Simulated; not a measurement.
SnS (puckered monolayer (GeS type)), computed twice by G0W0.

The cell holds 4 atoms: 2 Sn and 2 S. Cell: a = 4.320 Å, b = 4.069 Å, c = 28.900 Å, α = 90.0°, β = 90.0°, γ = 90.0°. Vacuum lies along c.

```xyz
4
Lattice="4.3205 0.0000 0.0000 0.0000 4.0692 0.0000 0.0000 0.0000 28.9000" Properties=species:S:1:pos:R:3
Sn    0.3924    0.0000   15.8776
S     2.1999    2.0346   15.5913
Sn    2.5526    2.0346   13.0224
S     0.0396    0.0000   13.3087
```

The structure was relaxed with PBE. The runs that relaxed it are not among those shown.

The first (start PBE, 2×2×1 mesh, 618 empty bands, screening to 66 eV, PAW set soft_1 files; 1 × NVIDIA H100 80GB HBM3 (shared by 6 runs) with 3 threads of AMD EPYC 7R13 (Zen 3), shared host) gave, on its mesh: starting gap 1.85 eV, G0W0 gap 2.09 eV, mean of 1 + 4πα/V (set by the cell height) 2.70, 9.5 s.

Q: The second changes mesh from 2×2×1 to 6×6×1 and frequency model from contour deformation to plasmon pole. What does it give?

It gave: starting gap 1.84 eV, G0W0 gap 2.61 eV, mean of 1 + 4πα/V (set by the cell height) 2.49, 90 s. The G0W0 gap moves by +0.52 eV, −0.01 eV from the start and +0.53 eV from the correction. Σc changes by −0.57 eV at the valence top and +0.02 eV at the conduction bottom, and Σx − Vxc between them by −0.06 eV.

Limits: not at the basis limit; coarse mesh for a sheet; no spin-orbit coupling.

[Paths, hosts, dates, memory and timing lines, banners, echoed tables and standing remarks are left out of the program output.]

[Logs are printed without paths, hosts, clocks, repeated set-up lines and the standing remarks that a program may print on its own settings, such as how far it seeks lower states.]

[Runs of the session that timed out or met a known fault of the program may be left out.]

[Cells called generated may have been cut or substituted from an entry of the Crystallography Open Database or the Materials Project.]

[Hosts, paths, dates, database ids (printed as entryN), source tags and the programs' standing remarks are cut or masked in the printed files.]
